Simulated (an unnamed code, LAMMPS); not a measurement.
# Charge trapping in glassy 41CaO-59Al2O3 (mol %) (109 atoms), part 2 of 4

Does an extra electron or hole in glassy 41CaO-59Al2O3 (mol %) (109 atoms) stay spread out, or do the atoms trap it?

unnamed code; Kohn-Sham DFT, RPBE, PAW (set soft_2), plane waves.

The cell: 12 Ca, 34 Al and 63 O. The quench rate of 10 K/ps is many orders above laboratory rates. The network of bonds at the start is that of the classical potential that made the cell. Sampling is at Γ alone, for a cell whose shortest periodic width is 11 Å.

So far. Step 2 (Single point at the start): The r.m.s. force at the start is 1.1 eV/Å. Step 3 (Relaxation): The relaxation converged after 9 steps, 8.32 eV below its start, with a largest force component of 0.042 eV/Å.

**4. Single point at the relaxed geometry**

The electronic structure is read at the final geometry, in a run of its own.

Contents of input.yaml:

```yaml
crystal:
  lattice:
    - [10.76636, 0.0, 0.0]
    - [0.0, 10.76636, 0.0]
    - [0.0, 0.0, 10.76636]
  atoms:
    - { symbol: Ca, position: [0.50312, 0.4881, 0.85097] }
    - { symbol: Ca, position: [0.75137, 0.98911, 0.01534] }
    - { symbol: Ca, position: [0.39715, 0.41518, 0.56134] }
    - { symbol: Ca, position: [0.65755, 0.23063, 0.75398] }
    - { symbol: Ca, position: [0.22581, 0.82558, 0.49188] }
    - { symbol: Ca, position: [0.84233, 0.7376, 0.51371] }
    [... 97 atom lines left out ...]
    - { symbol: O, position: [0.32212, 0.69778, 0.13902] }
    - { symbol: O, position: [0.2152, 0.30442, 0.962] }
    - { symbol: O, position: [0.02099, 0.86284, 0.50417] }
    - { symbol: O, position: [0.93653, 0.13693, 0.62257] }
    - { symbol: O, position: [0.19215, 0.47278, 0.55872] }
    - { symbol: O, position: [0.66712, 0.80362, 0.4055] }
kpoints:
  mp_grid: { grid: [1, 1, 1] }
hamiltonian:
  xc: rpbe
scf:
  occupations: { method: fixed }
output:
  forces: true
  stress: true
  populations: true
  dos:
    method: { smearing: { sigma: 0.15 } }
    de: 0.1
    projected: { site_lists: { Al: [Al], Ca: [Ca], O: [O] } }
  eigenvalues: true
  write_density: true
  write_potential: true
  volumetric_format: npy
  elf: true
```

Started as:

```console
dft run input.yaml --threads 4 --pin off --max-ram 8192MiB --backend cpu --events-out ev --progress --plain --runs-dir out
```

Numbers of over 12 decimals in the logs are rounded to 6 here.

What it wrote:

```text
[...]
Crystal: 109 atoms, lattice volume = 1247.977 Å³
Basis set: ecut = 420 eV, 24303 PW (Γ), exchange–correlation on 144×144×144 points (8 copies of the dense FFT grid, shifted against one another)
Bands: 409, of which v1, the nominal top of the filled ones, is band 300 counted from 1 (299 counted from 0)
Symmetry: 1 space group operations
[...]
k-points: 1
[...]
SCF iter   1: F=—  HF=-76241.949012 eV  |F-HF|=—  |Δ(HF+E_count)|=         —  Δρ=4.73e-3  dr2=3.38e-1  ethr=1.77e-3  ⟨swp⟩=5.0  Hψ=1440  notcnv=0  defer=105
[...]
SCF iter  10: F=-76241.890755 eV  HF=-76241.890755 eV  |F-HF|=1.11e-8  |Δ(HF+E_count)|=   1.14e-8  Δρ=1.36e-6  dr2=1.76e-8  ethr=1.67e-11  ⟨swp⟩=8.0  Hψ=2158  notcnv=0
SCF 1 converged in 10 iterations: F = -76241.890755 eV  dr2 = 1.76e-8
[...]
SCF converged after 10 iterations
Free energy (F): -76241.890755 eV
[...]
Internal energy: -76241.890755 eV  (E = F + TS)
E sigma→0 (E₀):  -76241.890755 eV
Fermi energy:    6.274436 eV
[...]
--- Forces (eV/Å), atoms counted from 1 ---
  atom   1  Ca     0.01270538     0.01734895    -0.01065043
  atom   2  Ca     0.01473602     0.01393798     0.01180343
  atom   3  Ca    -0.00484672    -0.00048461     0.00221106
  atom   4  Ca     0.00223837     0.01503183     0.00414023
  atom   5  Ca    -0.00623612    -0.00408263    -0.00647683
  atom   6  Ca     0.02439068    -0.01420190    -0.02710853
  atom   7  Ca    -0.02445744     0.00541816    -0.00305372
  atom   8  Ca    -0.00362411    -0.00719965    -0.00281155
  atom   9  Ca    -0.00235492    -0.00570576     0.00448078
  atom  10  Ca    -0.00095989     0.01014964     0.01168771
  atom  11  Ca     0.01290539    -0.00345506     0.02120542
  atom  12  Ca     0.01142302     0.00056367     0.01051186
  atom  13  Al    -0.01253652     0.01039642    -0.01395588
  atom  14  Al    -0.00606550     0.00073176     0.01031755
[...]
atom 108  O     -0.00132785    -0.00058219    -0.00097987
  atom 109  O      0.00914394     0.00814032    -0.00205245
  max |Σ_I F_I| component: 2.55e-4 eV/Å
--- Stress (GPa, compression-positive) ---
        7.150075      -0.744610      -1.008153
       -0.744608       9.824901       0.347832
       -1.008135       0.347818       9.185653
  P = ⅓ Tr σ = 8.7202 GPa (87.202 kbar)
--- Band table (eV) ---
[...]
--- Löwdin populations: 109 sites ---
  site symbol       q [e]
     0     Ca      8.2038
     1     Ca      8.1966
     2     Ca      8.1686
[...]
108      O      6.9079
  spilling = 0.010858 (of n_electrons = 600.000000)
```

Run time: 25 s. Hardware: 4 threads of Arm Neoverse V1, shared host; peak memory 1.7 GiB.

Read from the output:

* free energy: -76241.8908 eV
* free energy per atom: -699.4669 eV/atom
* SCF cycles: 10
* pressure: 8.72 GPa
* r.m.s. force component: 0.01058 eV/Å
* longest force: 0.04723 eV/Å
* Fermi energy: 6.274 eV
* gap (highest filled to lowest empty level): 3.937 eV
* spilling of the projection: 0.01086

Löwdin charges by element and coordination (they lack the spilled electrons, 0.060 e an atom on average):

```tsv
element	coordination	atoms	mean charge (e)	spread	least	most
Al	all	34	1.27	0.0512	1.18	1.40
Al	4	21	1.29	0.0475	1.21	1.40
Al	5	11	1.25	0.0424	1.18	1.32
Al	6	2	1.22	0.0412	1.18	1.26
Ca	all	12	1.81	0.0142	1.79	1.84
Ca	5	3	1.81	0.0216	1.79	1.84
Ca	6	6	1.81	0.0118	1.80	1.83
Ca	7	3	1.81	0.0074	1.81	1.82
O	all	63	-0.929	0.0805	-1.15	-0.827
O	3	33	-0.891	0.0456	-0.957	-0.829
O	4	26	-0.974	0.0942	-1.15	-0.827
O	5	4	-0.955	0.0393	-1.01	-0.909
```

Density of states as counts of states in windows of 1 eV (from the Fermi level), total and the larger projections:

```tsv
from (eV)	to (eV)	total	O p	Al p	O s
-18	-17	39.7	0.3	5.7	29.7
-17	-16	46.0	0.3	5.4	36.2
-16	-15	13.7	0.1	1.0	10.4
-15	-7	0.0	0.0	0.0	0.0
-7	-6	17.7	13.2	1.1	0.4
-6	-5	36.7	27.9	3.4	1.0
-5	-4	46.0	36.3	5.9	1.2
-4	-3	62.2	52.3	6.2	1.1
-3	-2	76.9	69.4	3.8	0.9
-2	-1	87.9	82.6	1.9	0.5
-1	0	49.6	47.4	0.7	0.2
0	1	1.0	0.9	0.0	0.0
1	3	0.0	0.0	0.0	0.0
3	4	1.7	0.0	0.1	0.5
4	5	0.3	0.0	0.0	0.1
```

With fixed occupations the program's Fermi level is the highest filled level; weight inside the gap is the broadening of levels at its edges.

Between -26 and -18 eV lie 99 more states.

The levels nearest the highest filled one (over half full), pooled over k-points and spins:

```tsv
level less the highest filled one (eV)	occupation
-0.327	2
-0.249	2
-0.210	2
-0.188	2
-0.0837	2
0	2
3.94	0
5.45	0
5.58	0
5.66	0
5.72	0
5.76	0
```

ELF in the ac plane at fractional y = 0.219, with atoms of Ca and Al and O within 0.2 Å of it. It is the smooth field of the valence electrons, not physical close to the nuclei.

Ten even steps from '_' (0.00) to '@' (0.85), each cell a mean:
```
@@%%--__--%%%%##++....==##%%%%%%**::____--++++==::__::**%%@@
%%@@**..::**##**--....++%%@@%%@@%%==____..::--::....==%%@@**
%%@@**....::--::..____==%%@@@@@@%%--________________==%%@@**
@@##--____....________::**%%@@%%==..::++++::________..++%%@@
==::__::==++++--..______::====::__--%%@@@@%%--________..--++
____::**%%@@%%##==..______________**@@@@@@@@**____________..
____==%%@@++##@@##--______________++@@@@@@@@++______..::::..
..__--%%@@**%%@@##--______________..++####++..______--++**++
::____==%%@@@@%%++::____________________..________::++%%%%**
..----::..==++==..______....______..--++**++--..__::++####==
++%%@@##::__________..--++**==..__..++##%%##++..____::--::..
##@@@@%%--__________==##@@@@%%++::..++##%%**==..__________..
--****--__..::..____++@@@@##%%@@++....==++==..__..==++++::__
________::++**==..__++@@%%++%%@@**______....__..++%%@@@@%%--
::____..++%%%%##--..==%%@@@@%%##--____________::##@@@@@@@@**
::____..++%%%%##++....==****==::::--====::..__::**@@@@@@@@**
..______::++**==::............::**@@@@@@**::____::**%%##++::
==--::____........--****++::..**@@%%%%@@##--......::::..__..
@@%%##==..____..==%%@@@@%%++..**@@##**@@%%--..======::__..**
@@@@@@##--____::##@@##**@@##::--%%@@@@@@**__..**%%##==..--%%
%%@@@@##--____::##@@%%%%@@##::..--++**++..__..++%%##==....**
**##**--..______--**%%%%##==..______....____..::====::____--
....______..::..__..----::..____________--==--....________..
==::______++**++--..__..--====--..____..==**++--..____..--==
```
Columns run along a (10.8 Å), rows up along c (10.8 Å). Atoms in or near the plane, at fractional coordinates: Ca at (0.66, 0.75), Al at (0.61, 0.41), Al at (0.10, 0.03), O at (0.59, 0.23), O at (0.44, 0.44), O at (0.36, 0.17), O at (0.18, 0.70), O at (0.98, 0.91).

Valence density in the ac plane at fractional y = 0.219, with atoms of Ca and Al and O within 0.2 Å of it. It is the smooth field of the valence electrons, not physical close to the nuclei.

Values in e/Å³, 13 rows by 16 columns, each cell a mean:
```
2.0 0.3 0.2 0.4 0.2 0.1 0.5 1.9 0.9 0.1 0.1 0.1 0.1 0.1 0.4 2.6
2.4 0.2 0.1 0.1 0.1 0.1 0.5 2.3 1.1 0.1 0.1 0.1 0.1 0.1 0.5 3.4
0.2 0.1 0.4 0.4 0.1 0.0 0.1 0.2 0.1 0.8 3.3 1.6 0.1 0.1 0.1 0.2
0.1 0.3 3.4 3.7 0.4 0.0 0.0 0.0 0.0 1.0 4.1 2.0 0.1 0.1 0.1 0.1
0.1 0.2 1.6 1.7 0.2 0.0 0.0 0.0 0.0 0.1 0.3 0.2 0.0 0.1 0.3 0.4
0.8 0.9 0.2 0.1 0.0 0.0 0.1 0.1 0.1 0.1 0.4 0.3 0.1 0.1 0.2 0.3
0.8 1.0 0.1 0.0 0.0 0.1 1.6 2.5 0.4 0.2 0.4 0.3 0.1 0.1 0.1 0.1
0.1 0.1 0.2 0.2 0.1 0.2 2.5 3.8 0.7 0.1 0.1 0.1 0.1 0.8 1.8 0.4
0.1 0.1 0.2 0.4 0.2 0.1 0.3 0.3 0.2 0.4 0.3 0.1 0.1 0.7 1.7 0.5
0.3 0.2 0.1 0.1 0.1 0.5 0.4 0.2 1.0 4.1 1.6 0.2 0.1 0.2 0.2 0.2
1.3 0.7 0.1 0.0 0.4 3.6 3.2 0.4 0.6 2.4 1.1 0.2 0.3 0.4 0.2 0.4
0.6 0.5 0.1 0.1 0.2 1.4 1.3 0.2 0.1 0.1 0.1 0.1 0.3 0.3 0.1 0.2
0.2 0.1 0.1 0.2 0.1 0.1 0.2 0.2 0.1 0.0 0.1 0.2 0.2 0.1 0.1 0.1
```
Columns run along a (10.8 Å), rows up along c (10.8 Å). Atoms in or near the plane, at fractional coordinates: Ca at (0.66, 0.75), Al at (0.61, 0.41), Al at (0.10, 0.03), O at (0.59, 0.23), O at (0.44, 0.44), O at (0.36, 0.17), O at (0.18, 0.70), O at (0.98, 0.91).

Filled and empty levels are parted by 3.94 eV (at Γ alone); a semilocal functional tends to put such gaps too low. In a disordered cell it changes from sample to sample, and tail or defect levels can set it. Mean Löwdin charges: Al +1.27, Ca +1.81, O -0.93 e (they miss 1.1 % of the electrons, so they add up to more than the cell's charge).

**5. An extra electron, atoms held**

The electron count changes by one with the atoms held: a vertical process, on a uniform background, with spin and a narrow Fermi–Dirac smearing. Its energy against the neutral cell hangs on the program's zero of potential.

Contents of input.yaml:

```yaml
crystal:
  lattice:
    - [10.76636, 0.0, 0.0]
    - [0.0, 10.76636, 0.0]
    - [0.0, 0.0, 10.76636]
  atoms:
    [... the 109 atom lines of step 4 ...]
total_charge: -1
kpoints:
  mp_grid: { grid: [1, 1, 1] }
hamiltonian:
  xc: rpbe
scf:
  occupations: { method: fermi_dirac, width: 0.01 }
  lower_state_search: "off"
output:
  forces: true
  stress: true
  populations: true
  dos:
    method: { smearing: { sigma: 0.15 } }
    de: 0.1
    projected: { site_lists: { Al: [Al], Ca: [Ca], O: [O] } }
  eigenvalues: true
  write_density: true
  write_potential: true
  volumetric_format: npy
magnetization:
  spin_polarized: true
  initial_magnetization: 1
```

What it wrote:

```text
[...]
Crystal: 109 atoms, lattice volume = 1247.977 Å³
Basis set: ecut = 420 eV, 24303 PW (Γ), exchange–correlation on 144×144×144 points (8 copies of the dense FFT grid, shifted against one another)
Bands: 410, of which v1, the nominal top of the filled ones, is band 301 counted from 1 (300 counted from 0)
Symmetry: 1 space group operations
[...]
k-points: 1
[...]
Starting moments: Σ|m| = 1 μB on 109 of 109 sites
[...]
SCF iter   1: F=—  HF=-76285.800373 eV  |F-HF|=—  |Δ(HF+E_count)|=         —  Δρ=4.60e-2 (↑4.60e-2 ↓4.54e-2)  dr2=1.79e2  dr2_m=9.75e-2  M=1.000 μB ∫|m|=1.030 μB  β_m=1.00  ethr=3.10e-3  ⟨swp⟩=8.0  Hψ=3774  notcnv=0  defer=157
[...]
spin=Collinear: Resta preconditioning applied to the charge; magnetization (m = ρ↑ − ρ↓) channel mixes plain (no charge-response kernel on spin).
SCF iter   2: F=—  HF=-76253.789084 eV  |F-HF|=—  |Δ(HF+E_count)|=         —  Δρ=2.83e-2 (↑2.83e-2 ↓2.80e-2)  dr2=7.91e1  dr2_m=8.92e-2  M=1.000 μB ∫|m|=1.083 μB  β_m=0.30  ethr=3.10e-3  ⟨swp⟩=3.0  Hψ=1551  notcnv=0  defer=209
[...]
SCF iter   8: F=—  HF=-76231.698454 eV  |F-HF|=—  |Δ(HF+E_count)|=   1.16e-2  Δρ=7.14e-4 (↑6.74e-4 ↓7.14e-4)  dr2=1.50e-2  dr2_m=2.19e-3  M=0.915 μB ∫|m|=0.973 μB  β_m=0.30  ethr=4.56e-6  ⟨swp⟩=5.5  Hψ=1219  notcnv=0  defer=207
[...]
spin-set hold released at iteration 8 (site moments contracting): the magnetisation degrees of freedom join the quasi-Newton model from the next iteration; the mixer history was flushed
SCF iter   9: F=—  HF=-76231.705483 eV  |F-HF|=—  |Δ(HF+E_count)|=   7.03e-3  Δρ=5.24e-4 (↑5.01e-4 ↓5.24e-4)  dr2=9.89e-3  dr2_m=1.16e-3  M=0.935 μB ∫|m|=0.997 μB  β_m=0.65  ethr=2.49e-6  ⟨swp⟩=4.0  Hψ=637  notcnv=0  defer=207
SCF iter  10: F=—  HF=-76231.721007 eV  |F-HF|=—  |Δ(HF+E_count)|=   1.55e-2  Δρ=1.09e-4 (↑1.09e-4 ↓1.09e-4)  dr2=1.19e-3  dr2_m=2.17e-5  M=0.974 μB ∫|m|=1.060 μB  β_m=0.82  ethr=1.65e-6  ⟨swp⟩=5.5  Hψ=1255  notcnv=0  defer=207
[...]
SCF iter  15: F=—  HF=-76231.725376 eV  |F-HF|=—  |Δ(HF+E_count)|=   5.07e-7  Δρ=2.82e-6 (↑2.48e-6 ↓2.82e-6)  dr2=3.80e-7  dr2_m=1.47e-8  M=0.974 μB ∫|m|=1.068 μB  β_m=0.87  ethr=5.89e-10  ⟨swp⟩=2.5  Hψ=1070  notcnv=0  defer=207
SCF iter  16: F=-76231.725377 eV  HF=-76231.725377 eV  |F-HF|=3.64e-8  |Δ(HF+E_count)|=   3.41e-7  Δρ=1.05e-6 (↑1.05e-6 ↓1.01e-6)  dr2=6.96e-8  dr2_m=5.75e-10  M=0.974 μB ∫|m|=1.067 μB  ethr=1.66e-11  ⟨swp⟩=22.0  Hψ=7579  notcnv=0
SCF 1 converged in 16 iterations: F = -76231.725377 eV  dr2 = 6.96e-8
[...]
SCF converged after 16 iterations
Magnetization: 0.9736 μB (300.9868 up, 300.0132 down)
Absolute magnetization: 1.0717 μB (∫|ρ↑−ρ↓|, with the PAW one-centre terms)
[...]
Per-site moments (μB) at R_I (Å): [(0.00160268, 0.929510), (0.00181939, 0.923690), (0.0025268, 0.937330), (0.00214511, 0.904691), (0.00141732, 0.889700), [...]
Free energy (F): -76231.725377 eV
[...]
Internal energy: -76231.723972 eV  (E = F + TS)
E sigma→0 (E₀):  -76231.724674 eV
Entropy (-TS):   -0.001405 eV (-0.013 meV/atom)
Fermi energy:    10.161735 eV
[...]
Σ components = -76231.725377   (vs F -76231.725377, Δ=0.00e0)
--- Forces (eV/Å), atoms counted from 1 ---
  atom   1  Ca     0.01259570     0.02106827     0.00344205
  atom   2  Ca     0.01005692     0.03929968     0.04172261
  atom   3  Ca    -0.00750806    -0.02152779     0.02703110
  atom   4  Ca    -0.02268224    -0.03201842     0.02489378
[...]
atom 109  O      0.01018985    -0.02295644     0.02585911
  max |Σ_I F_I| component: 3.39e-4 eV/Å
--- Stress (GPa, compression-positive) ---
        7.250537      -0.730218      -1.000633
       -0.730215       9.881607       0.321050
       -1.000616       0.321036       9.296525
  P = ⅓ Tr σ = 8.8096 GPa (88.096 kbar)
--- Band table (eV) ---
[...]
--- Löwdin populations: 109 sites ---
  site symbol       q [e]    m [muB]
     0     Ca      8.2252     0.0202
     1     Ca      8.2282     0.0308
     2     Ca      8.2022     0.0322
[...]
108      O      6.9105     0.0016
  spilling = 0.010940 (of n_electrons = 601.000000)
```

Elapsed: 61 s, on 4 threads; peak memory 2.8 GiB.

An extra electron, atoms held: the energy stands 10.2 eV above that of the reference, with a moment of 0.97 μB.

The levels nearest the highest filled one (over half full), pooled over k-points and spins:

```tsv
level less the highest filled one (eV)	occupation
-3.97	1
-3.90	1
-3.90	1
0	0.987
0.0863	0.013
1.49	0
1.61	0
1.63	0
```

Spin density in the ac plane at fractional y = 0.219, with atoms of Ca and Al and O within 0.2 Å of it.

Values in units of 1e-3 e/Å³, 13 rows by 16 columns, each cell a mean:
```
 1.0  0.8  1.0  0.0  0.4  1.3  0.5  2.0  0.1  0.8  1.1  0.7  1.0  1.9  0.7  2.0
 1.2  0.9  1.8  1.1  1.0  0.9  0.2  1.5  0.1  0.7  0.9  1.2  2.0  2.8  0.9  2.7
 1.1  1.2  0.7  0.6  1.2  1.5  1.2  1.0  1.0  0.5  0.9  0.6  1.8  2.7  2.8  1.7
 1.5  0.3  1.5  4.0  0.4  1.7  2.1  2.2  2.0  1.1  0.8  0.3  1.1  1.5  1.7  1.8
 0.4  0.2 -0.6 -0.7  0.7  1.8  2.5  2.6  2.2  1.6  0.6  0.5  0.8  0.6  0.1  0.1
 0.1  0.2  0.7  0.8  1.1  1.4  1.6  1.6  1.6  1.0  0.2  0.1  0.5  0.5  0.2  0.0
 0.4  1.0  1.0  0.9  0.9  0.5  0.1 -0.6  0.5  0.9  0.4  0.5  0.6  0.5  0.3  0.3
 1.1  1.1  0.5  0.3  0.6  0.5  1.8  2.0  0.1  0.7  1.8  3.4  1.3  0.0  0.1  0.2
 1.3  0.8  0.1  0.0  0.8  1.9  1.8  1.2  0.8  0.3  2.5  4.1  1.7  0.3  1.4  0.3
 0.7  0.4  0.5  0.7  0.8  0.9  1.5  1.9  0.2  2.8  0.7  1.8  1.9  0.7  0.4  0.6
-0.1  0.0  1.0  1.5  0.3  2.1  2.5  0.3  0.0  1.8  0.7  0.8  0.7  0.4  0.9  0.5
 0.3  0.2  2.0  2.2  0.9  0.3  0.7  1.1  1.7  1.8  2.9  2.1  0.7  0.5  1.0  1.0
 1.3  0.7  1.1  1.1  1.2  2.0  2.0  1.4  1.3  1.8  2.1  1.3  0.7  1.3  1.5  1.3
```
Columns run along a (10.8 Å), rows up along c (10.8 Å). Atoms in or near the plane, at fractional coordinates: Ca at (0.66, 0.75), Al at (0.61, 0.41), Al at (0.10, 0.03), O at (0.59, 0.23), O at (0.44, 0.44), O at (0.36, 0.17), O at (0.18, 0.70), O at (0.98, 0.91).

(Continued in part 3 of 4.)

[Logs are printed without paths, hosts, clocks, repeated set-up lines and the standing remarks that a program may print on its own settings, such as how far it seeks lower states.]

[Hosts, paths, dates, database ids (printed as entryN), source tags and the programs' standing remarks are cut or masked in the printed files.]
